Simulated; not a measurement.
# BeS (honeycomb bilayer): the gap up the ladder of methods

Wanted: a ladder of band gaps for BeS (honeycomb bilayer), from density functionals to G0W0.

Calculated with an electronic-structure code; density functionals, hybrids and G0W0, plane waves, PAW.

### 1. Set-up

The cell holds 4 atoms: 2 Be and 2 S. Cell: a = 3.425 Å, b = 3.425 Å, c = 31.100 Å, α = 90.0°, β = 90.0°, γ = 120.0°. Regions: layer 1 (BeS-hc), 2 atoms (1 Be and 1 S); layer 2 (BeS-hc), 2 atoms (1 Be and 1 S). Vacuum lies along c.

The structure was relaxed with PBEsol-D3(BJ). The runs that relaxed it are not among those shown. The default PAW set here is soft_2. Its files were made with PBE. The Coulomb interaction is cut off across the vacuum.

### 2. PBEsol on the 6×6×1 mesh

Levels along a band path and on the mesh show where this functional puts the band edges.

This step: DFT, PBEsol, plane waves, PAW.

File input.yaml:

```yaml
crystal:
  lattice:
    - [3.4248334337, 0.0, 0.0]
    - [-1.7124167168, 2.9659927573, 0.0]
    - [0.0, 0.0, 31.1]
  atoms:
    - { symbol: Be, position: [0.3333333333, 0.6666666667, 0.436898419] }
    - { symbol: S, position: [0.6666666667, 0.3333333333, 0.4366749205] }
    - { symbol: Be, position: [0.3333333333, 0.6666666667, 0.563101581] }
    - { symbol: S, position: [0.6666666667, 0.3333333333, 0.5633250795] }
  periodic: [true, true, false]
kpoints:
  mp_grid: { grid: [6, 6, 1] }
  band_path:
    path:
      - [0, 0, 0]
      - [0.5, 0, 0]
      - [0.3333333333333, 0.3333333333333, 0]
      - [0, 0, 0]
    npoints: 10
hamiltonian:
  xc: pbesol
scf:
  occupations: { method: fermi_dirac, width: 0.02 }
  n_extra_bands: 5
output:
  eigenvalues: true
  write_density: true
  write_potential: true
  elf: true
  volumetric_format: npy
```

The run is started by

```sh
$ dft run input.yaml --threads 4 --pin off --max-ram 17510MiB --backend cpu --events-out ev --progress --plain --runs-dir out
```

Numbers of over 12 decimals in the logs are rounded to 6 here.

What it wrote:

```text
scf.n_extra_bands = 5 over 8 filled bands (N_el = 16.0): the run solves 13 bands
Engine: dft, aarch64-unknown-linux-gnu
Pseudopotentials: kind: paw
Pseudopotential: Be, paw, valence charge 2, recommended cutoff 420 eV (normal), Be.paw
Pseudopotential: S, paw, valence charge 6, recommended cutoff 420 eV (normal), S.paw
Functional definition: PBEsol
  exchange = pbesol_x
  correlation = pbesol_c
Crystal: 4 atoms, lattice volume = 315.915 Å³
Basis set: ecut = 420 eV, 6127 PW (Γ)
Bands: 13, of which v1, the nominal top of the filled ones, is band 8 counted from 1 (7 counted from 0)
Symmetry: 12 space group operations
Space group: P-6m2 (ITA 187), of the structure as read, at distance tolerance 6.8e-5 Å
k-points: 7 of 36 (time reversal used)
Non-local potential: Be, projectors of the file, l = 0: 2, l = 1: 2, l = 2: 1
Non-local potential: S, projectors of the file, l = 0: 2, l = 1: 2, l = 2: 2
PAW form: soft (Blöchl's): semilocal exchange-correlation on the pseudo side does not see the compensation charge
PAW frozen core: Be, regenerated for the run's functional, and the local potential with it (the file was generated under x = pbe(κ = 0.804, μ = 0.219515), c = pbe(β = 0.066725))
PAW frozen core: S, regenerated for the run's functional, and the local potential with it (the file was generated under x = pbe(κ = 0.804, μ = 0.219515), c = pbe(β = 0.066725))
PAW one-centre angular grid: Be, 110 points (default); XC on 64 Gauss nodes
PAW one-centre angular grid: S, 110 points (default); XC on 64 Gauss nodes
Initial density: superposition of atomic densities (neutral atoms: chi_scale 0, normalization atom), corrected by the library's trained network
Initial wavefunctions: pseudopotential atomic-orbital guess
Functional: x = pbesol(κ = 0.804, μ = 0.123457), c = pbesol(β = 0.046)
SCF iter   1: F=—  HF=-1953.734330 eV  |F-HF|=—  |Δ(HF+E_count)|=         —  Δρ=1.75e-3  dr2=3.05e-2  ethr=1.77e-3  ⟨swp⟩=17.4  Hψ=1138  notcnv=0
preconditioner: auto → none  [insulator: Δε(μ)=3.466 eV  Ē_g=10.623 eV  σ=0.020 eV  W_gap=1.00  n_scr=16 (ndim 8)  ℏωp=8.4 eV  f_vac=0.729  D(μ)=0.00/eV (n_scr^D=0)  ε∞_Penn≈1.6]
SCF iter   2: F=—  HF=-1953.727026 eV  |F-HF|=—  |Δ(HF+E_count)|=   7.30e-3  Δρ=8.45e-4  dr2=8.33e-3  ethr=1.90e-4  ⟨swp⟩=4.3  Hψ=264  notcnv=0  defer=8
SCF iter   3: F=—  HF=-1953.725764 eV  |F-HF|=—  |Δ(HF+E_count)|=   1.26e-3  Δρ=4.18e-4  dr2=1.81e-3  ethr=5.21e-5  ⟨swp⟩=3.9  Hψ=197  notcnv=0  defer=8
SCF iter   4: F=—  HF=-1953.725572 eV  |F-HF|=—  |Δ(HF+E_count)|=   1.92e-4  Δρ=1.95e-4  dr2=3.12e-4  ethr=1.13e-5  ⟨swp⟩=2.7  Hψ=138  notcnv=0  defer=7
SCF iter   5: F=—  HF=-1953.725644 eV  |F-HF|=—  |Δ(HF+E_count)|=   7.27e-5  Δρ=4.03e-5  dr2=7.89e-6  ethr=1.95e-6  ⟨swp⟩=2.6  Hψ=168  notcnv=0  defer=7
SCF iter   6: F=—  HF=-1953.725669 eV  |F-HF|=—  |Δ(HF+E_count)|=   2.49e-5  Δρ=1.14e-5  dr2=4.06e-7  ethr=4.93e-8  ⟨swp⟩=3.0  Hψ=177  notcnv=0  defer=7
SCF iter   7: F=-1953.725672 eV  HF=-1953.725672 eV  |F-HF|=3.14e-8  |Δ(HF+E_count)|=   3.21e-6  Δρ=1.25e-6  dr2=5.18e-9  ethr=6.25e-10  ⟨swp⟩=26.1  Hψ=640  notcnv=0
the search or the solves at the SCF's close seem to have found levels that the self-consistency loop had missed (the run counts 1). By its estimate they hold under 1e-12 electrons; where the run keeps them, the occupations were computed again with them
SCF 1 converged in 7 iterations: F = -1953.725672 eV  dr2 = 5.18e-9
[...]
NSCF: frozen V_eff on 31 k-points
WARN: The output density's exchange-correlation potential varies sharply where the density is thin. Do not read a vacuum level from v_tot or v_xc, or from such a field of the output density. On a cell that repeats whose density bears no net charge and no dipole along the vacuum's axis use v_es (v_loc + v_h of the components); under efield.dipole_correction with no amplitude use v_es + v_field, which holds any externa [...]
SCF converged after 7 iterations
Free energy (F): -1953.725672 eV
Harris-Foulkes:  -1953.725672 eV  (|F-HF|=3.14e-8)
Internal energy: -1953.725672 eV  (E = F + TS)
E sigma→0 (E₀):  -1953.725672 eV
Fermi energy:    -4.455613 eV
--- Per-component energies (eV) ---
  E_band       = -175.132732
  E_kinetic    = 254.556640
  E_local      = -12767.660855  (includes V_loc(G=0)·N_el)
  E_nonlocal   = 66.546507
  E_hartree    = 6249.700778
  E_xc         = -230.526373
  E_vxc        = -215.012665  (∫ρ·V_xc dr)
  E_paw        = -1283.185902  (= ΣΔE_a)
  E_vpaw       = -12.965395  (= ΣTr[D̂ρ^β])
  E_aug_tail   = 0.000002  (compensation charges beyond the density's cutoff)
  E_ewald      = 5756.700570
  E_core_change = 0.142961  (= ΣΔE_core)
  E_smearing   = -0.000000  (= −TS)
  E_closure    = -0.000000  (closes the sum)
  Σ components = -1953.725672   (vs F -1953.725672, Δ=0.00e0)
--- Band table (eV; the first three rows and the last of 7) ---
  k-point 0: bands = [... 4 lower, -7.0347, -7.0347, -6.9948, -6.9948, -1.6320 (-1.6320°), -0.7055 (-0.7067°), 0.0110, 0.0110, ... 1 higher]
  k-point 1: bands = [... 4 lower, -8.2321, -7.8905, -7.5002, -7.4549, -1.1265 (-1.1265°), -0.4967 (-0.4968°), -0.1967 (-0.1973°), -0.0003, ... 1 higher]
  k-point 2: bands = [... 4 lower, -8.2109, -8.1596, -7.8274, -7.0802, -1.4733, -1.0664, -0.8155, -0.3916, ... 1 higher]
  k-point 6: bands = [... 4 lower, -10.2957, -10.1557, -6.7917, -6.2064, -2.5199, -1.4199, 0.8012, 2.1881, ... 1 higher]
  ° read free of the cell's end (the report's vacuum.weakly_bound_levels)
```

Elapsed: 3 s, on 4 threads of Arm Neoverse V1, shared host; peak memory 0.46 GiB; 11 s of CPU time.

Numbers from this step:

```
filled bands                    : 8
gap                             : 3.510 eV
valence top at                  : K
conduction bottom at            : M
least direct gap                : 3.687 eV
cell height                     : 31.1 Å
thickness between outer atoms   : 3.939 Å
ionisation potential (top face) : 6.206 eV
electron affinity (top face)    : 2.697 eV
```

Over mesh and path the gap is 3.510 eV, from k = (0.333, 0.333, 0.000) to k = (0.500, 0.000, 0.000). The least direct gap found is 3.687 eV, at k = (0.333, 0.333, 0.000). The program's warnings for this run: xc potential rough in thin density.

### 3. PBEsol+SOC on the 6×6×1 mesh

This run has two-component orbitals with spin-orbit coupling.

This step: DFT, PBEsol with spin-orbit coupling, plane waves, PAW.

input.yaml, the sections that differ from step 2:

```yaml
kpoints:
  mp_grid: { grid: [6, 6, 1] }
  band_path:
    path: [[0.0, 0.0, 0.0], [0.5, 0.0, 0.0], [0.3333333333, 0.3333333333, 0.0]]
    npoints: 1
scf:
  occupations: { method: fixed }
  n_extra_bands: 10
magnetization:
  noncollinear: true
  spin_orbit: true
# crystal, hamiltonian, output: as in step 2
```

What it wrote:

```text
[...]
non-collinear run that drives no moment, with spin-orbit: no starting moment large enough to seed its density (crystal.atoms[].spin), no starting occupations that ask for one, no magnetisation constraint and no magnetic field, so the semilocal B_xc is pinned to zero
Crystal: 4 atoms, lattice volume = 315.915 Å³
Basis set: ecut = 420 eV, 6127 PW (Γ)
Bands: 26, of which v1, the nominal top of the filled ones, is band 16 counted from 1 (15 counted from 0)
Symmetry: 12 space group operations + 12 with time reversal
[...]
k-points: 7 of 36 (time reversal used)
Projection manifold: j_resolved (fully-relativistic pseudo-atomic orbitals)
[...]
site 1: m = (+0.0000, +0.0000, +0.0000) μB, |m| = 0.0000 μB  (R = 0.82 Å)
  site 2: m = (+0.0000, +0.0000, +0.0000) μB, |m| = 0.0000 μB  (R = 0.82 Å)
  site 3: m = (+0.0000, +0.0000, +0.0000) μB, |m| = 0.0000 μB  (R = 0.82 Å)
Free energy (F): -1953.736764 eV
[...]
Internal energy: -1953.736764 eV  (E = F + TS)
E sigma→0 (E₀):  -1953.736764 eV
Fermi energy:    -6.206413 eV
[...]
--- Band table (eV; the first three rows and the last of 7) ---
  k-point 0: bands = [... 12 lower, -7.0063, -7.0063, -6.9662, -6.9662, -1.6323 (-1.6323°), -1.6323 (-1.6323°), -0.7067 (-0.7080°), -0.7067 (-0.7080°), ... 6 higher]
  k-point 1: bands = [... 12 lower, -7.4983, -7.4983, -7.4539, -7.4539, -1.1268 (-1.1268°), -1.1268 (-1.1268°), -0.4970 (-0.4971°), -0.4970 (-0.4971°), ... 6 higher]
  k-point 2: bands = [... 12 lower, -7.8261, -7.8261, -7.0798, -7.0798, -1.4735, -1.4735, -1.0664, -1.0664, ... 6 higher]
  k-point 6: bands = [... 12 lower, -6.7916, -6.7916, -6.2064, -6.2064, -2.5203, -2.5198, -1.4203, -1.4197, ... 6 higher]
  ° read free of the cell's end (the report's vacuum.weakly_bound_levels)
[key lines of the parts left out:]
SCF converged after 8 iterations
Magnetization: |M| = 0.0000 μB,  M = (+0.0000, +0.0000, +0.0000) μB
```

The job ended after 11 s (4 threads; peak memory 1 GiB).

Numbers from this step:

| Item | Value |
| --- | --- |
| gap | 3.510 eV |
| valence top at | K |
| conduction bottom at | M |
| least direct gap | 3.686 eV |
| cell height | 31.1 Å |
| thickness between outer atoms | 3.939 Å |
| ionisation potential (top face) | 6.206 eV |
| electron affinity (top face) | 2.697 eV |

Over mesh and listed points the gap is 3.510 eV, from k = (0.333, 0.333, 0.000) to k = (0.500, 0.000, 0.000). The least direct gap found is 3.686 eV, at k = (0.333, 0.333, 0.000). PBEsol+SOC against PBEsol: 3.510 − 3.510 = +0.000 eV, with the same mesh, set of files (read in its fully relativistic form for the spin-orbit run) and cutoff, and both edges at the same k points. The spin-orbit run sees mesh and listed points alone, so its gap is an upper bound: the coupling can move an edge off these points, the more so as this crystal has no centre of inversion, and the change over the zone, its sign included where it is small, is not known. The program's warnings for this run: xc potential rough in thin density.

### 4. HSE06 on the 6×6×1 mesh

HSE06 mixes in a quarter of exact exchange at short range.

This step: DFT, HSE06, plane waves, PAW.

input.yaml, as its differences from that of step 3:

```diff
@@ -17,14 +17,7 @@
 hamiltonian:
-  xc: pbesol
+  xc: hse06
 scf:
   occupations: { method: fixed }
-  n_extra_bands: 10
-magnetization:
-  noncollinear: true
-  spin_orbit: true
+  n_extra_bands: 5
 output:
   eigenvalues: true
-  write_density: true
-  write_potential: true
-  elf: true
-  volumetric_format: npy
```

What it wrote:

```text
[...]
davidson cushion auto → on  (no smearing: the cushion is to keep the highest requested band from converging to the state above it; pin scf.eigensolver.cushion to override)
Crystal: 4 atoms, lattice volume = 315.915 Å³
Basis set: ecut = 420 eV, 6127 PW (Γ)
Bands: 13, of which v1, the nominal top of the filled ones, is band 8 counted from 1 (7 counted from 0)
[... 1 set-up line as in the run before ...]
[...]
k-points: 7 of 36 (time reversal used)
[...]
k-point 0: bands = [... 4 lower, -7.7325, -7.7325, -7.6894, -7.6894, -1.2487, -0.5265, 0.1900, 0.5509, ... 1 higher]
  k-point 1: bands = [... 4 lower, -9.0114, -8.6467, -8.2252, -8.1767, -0.7049, -0.1166, 0.2788, 0.4263, ... 1 higher]
  k-point 2: bands = [... 4 lower, -8.9954, -8.9406, -8.5486, -7.7657, -0.9085, -0.4566, -0.1881, 0.2060, ... 1 higher]
  k-point 6: bands = [... 4 lower, -11.3180, -11.1746, -7.4763, -6.8493, -1.9622, -0.7984, 1.3540, 2.7231, ... 1 higher]
  the weakly bound empty levels are not read free of the cell's end (exact_exchange)
[key lines of the parts left out:]
Free energy (F): -1994.615970 eV
Fermi energy:    -6.849262 eV
```

It took 39 s on 4 threads; peak memory 1.4 GiB; 2.5 min of CPU time.

Numbers from this step:

* gap: 4.663 eV
* valence top at: K
* conduction bottom at: M
* least direct gap: 4.887 eV
* ionisation potential (top face): 6.849 eV
* electron affinity (top face): 2.186 eV
* exact-exchange fraction: 0.25

Over mesh and listed points the gap is 4.663 eV, from k = (0.333, 0.333, 0.000) to k = (0.500, 0.000, 0.000). The least direct gap found is 4.887 eV, at k = (0.333, 0.333, 0.000). HSE06 against PBEsol: 4.663 − 3.510 = +1.153 eV, with the same mesh, files and cutoff, and both edges at the same k points.

### 5. G0W0@PBEsol, 6×6×1 mesh, 465 empty bands, screening to 75 eV

G0W0 replaces the xc potential by a self-energy built once from the orbitals of the start. Levels are corrected in the window of bands that the input names, at points of the mesh.

This step: G0W0 on PBEsol, plane waves, PAW.

input.yaml, as its differences from that of step 4:

```diff
@@ -13,11 +13,12 @@
   mp_grid: { grid: [6, 6, 1] }
-  band_path:
-    path: [[0.0, 0.0, 0.0], [0.5, 0.0, 0.0], [0.3333333333, 0.3333333333, 0.0]]
-    npoints: 1
 hamiltonian:
-  xc: hse06
+  xc: pbesol
 scf:
   occupations: { method: fixed }
-  n_extra_bands: 5
-output:
-  eigenvalues: true
+  convergence: { dr2_threshold: 1.0e-10 }
+gw:
+  n_empty_bands: 465
+  ecut_chi: 75.0
+  qp_bands: [v2, c2]
+  qp_kpoints: band_edges
+  screening: { model: contour_deformation }
```

What it wrote:

```text
[...]
Crystal: 4 atoms, lattice volume = 315.915 Å³
Basis set: ecut = 420 eV, 6127 PW (Γ)
Bands: 12, of which v1, the nominal top of the filled ones, is band 8 counted from 1 (7 counted from 0)
[... 1 set-up line as in the run before ...]
[...]
k-points: 7 of 36 (time reversal used)
[...]
3    10     -1.5269    -4.2630    -3.5291    -8.8658  0.8053    -0.4353    -0.4533  root *
[...]
6     7     -6.7918   -17.1815     2.0013   -13.8684  0.7714    -8.1345    -8.1035  root
     6     8     -6.2065   -17.6643     1.8419   -14.5902  0.7762    -7.4623    -7.4388  root
     6     9     -2.5200    -3.9430    -3.4370    -8.3490  0.8091    -1.5381    -1.5510  root
     6    10     -1.4200    -4.0739    -3.7420    -8.9062  0.7981    -0.3096    -0.3298  root
[key lines of the parts left out:]
SCF converged after 9 iterations
Free energy (F): -1953.725672 eV
Fermi energy:    -6.206501 eV
```

Wall time 3.8 min (4 threads); peak memory 4.4 GiB; 15 min of CPU time.

This step gave:

```
bands summed                                    : 473
plane waves in the screening matrix             : 505
G0W0 gap over the corrected points              : 5.672 eV
k of the valence top                            : 0.3333, 0.3333, 0
k of the conduction bottom                      : 0, -0.5, 0
starting gap on the mesh                        : 3.510 eV
Z at the valence top                            : 0.7762
Z at the conduction bottom                      : 0.8159
least direct G0W0 gap over the corrected points : 5.888 eV
```

Over 5 of 7 irreducible mesh points the G0W0 gap is 5.672 eV, from k = (0.333, 0.333, 0.000) to k = (0.000, -0.500, 0.000). The PBEsol gap of this run on the mesh is 3.510 eV. The two states that bound the G0W0 gap lie that far apart at the start, so the correction of the gap is 5.672 − 3.510 = +2.162 eV. The program's warnings for this run: eigensolver not converged.

### 6. All levels together

Each gap is the least one over the points named; times are wall times on shared hosts, not benchmarks. A G0W0 time includes the run's own self-consistent start. Runs with listed points see these and the mesh alone, so an edge that moves elsewhere is missed. Rows marked * are further runs, not shown as steps, whose inputs differ from the G0W0 step on the same start in the columns given; solver thresholds can differ too. Symmetry makes (0.500, 0.000, 0.000) and (0.000, -0.500, 0.000) one point.

```
       level   mesh       files, cutoff  bands summed, screening                          points  gap (eV)            valence top       conduction bottom  least direct gap (eV)     time
      PBEsol  6×6×1  soft_2 PAW, 420 eV                        -                   mesh and path     3.510  (0.333, 0.333, 0.000)   (0.500, 0.000, 0.000)                  3.687      3 s
  PBEsol+SOC  6×6×1  soft_2 PAW, 420 eV                        -          mesh and listed points     3.510  (0.333, 0.333, 0.000)   (0.500, 0.000, 0.000)                  3.686     11 s
       HSE06  6×6×1  soft_2 PAW, 420 eV                        -          mesh and listed points     4.663  (0.333, 0.333, 0.000)   (0.500, 0.000, 0.000)                  4.887     39 s
G0W0@PBEsol*  6×6×1  soft_2 PAW, 420 eV               196, 41 eV  5 of 7 irreducible mesh points     5.546  (0.333, 0.333, 0.000)  (0.000, -0.500, 0.000)                  5.768     39 s
 G0W0@PBEsol  6×6×1  soft_2 PAW, 420 eV               473, 75 eV  5 of 7 irreducible mesh points     5.672  (0.333, 0.333, 0.000)  (0.000, -0.500, 0.000)                  5.888  3.8 min
```

### 7. Results

```yaml
pbesol_over_mesh_and_path: 3.510 eV
pbesol_soc_over_mesh_and_listed_points: 3.510 eV
hse06_over_mesh_and_listed_points: 4.663 eV
g0w0_pbesol_473_bands_6x6x1_over_5_of_7_irreducible_mesh_points: 5.672 eV
known_limits: finite bands, screening cutoff and k mesh; no spin-orbit coupling in G0W0
```

What this shows: The rows run from 3.510 eV (PBEsol+SOC) to 5.672 eV (G0W0@PBEsol (473 bands, 6×6×1)). They differ in bands and screening cutoff of G0W0 and the points over which the gap was sought as well as in level, so only pairs that share these are like for like. PBEsol+SOC against PBEsol: 3.510 − 3.510 = +0.000 eV, with the same mesh, set of files (read in its fully relativistic form for the spin-orbit run) and cutoff, and both edges at the same k points. The spin-orbit run sees mesh and listed points alone, so its gap is an upper bound: the coupling can move an edge off these points, the more so as this crystal has no centre of inversion, and the change over the zone, its sign included where it is small, is not known. HSE06 against PBEsol: 4.663 − 3.510 = +1.153 eV, with the same mesh, files and cutoff, and both edges at the same k points. G0W0@PBEsol (473 bands, 6×6×1) moves the gap of its own start on the mesh by 5.672 − 3.510 = +2.162 eV, between the same two levels. Both edges that PBEsol shows over mesh and path lie at k points where levels were corrected. Levels at other points were not corrected, so a lower G0W0 gap elsewhere in the zone is not ruled out. What spin-orbit coupling does to the G0W0 levels was not computed, so no sum with the G0W0 gap is formed. For G0W0@PBEsol: from 196 bands and 41 eV to 473 bands and 75 eV the gap moves by 5.672 − 5.546 = +0.126 eV; bands and screening cutoff rise together, so their parts are not told apart. Two runs can't test a law of convergence, so the limit is not known. For G0W0@PBEsol (473 bands, 6×6×1): the program's warnings for this run: eigensolver not converged. The G0W0 runs are scalar-relativistic. No pair of G0W0 runs that differ in the mesh alone is shown (6×6×1 is a supercell whose nearest images lie 21 Å apart), so the error from the mesh is not known here. G0W0 is shown with one set of atomic data (soft_2 PAW), so the error from the files is not known here.

[Paths, hosts, dates, memory and timing lines, banners, echoed tables and standing remarks are left out of the program output.]

[Logs are printed without paths, hosts, clocks, repeated set-up lines and the standing remarks that a program may print on its own settings, such as how far it seeks lower states.]

[Runs of the session that timed out or met a known fault of the program may be left out.]

[Cells called generated may have been cut or substituted from an entry of the Crystallography Open Database or the Materials Project.]

[Hosts, paths, dates, database ids (printed as entryN), source tags and the programs' standing remarks are cut or masked in the printed files.]
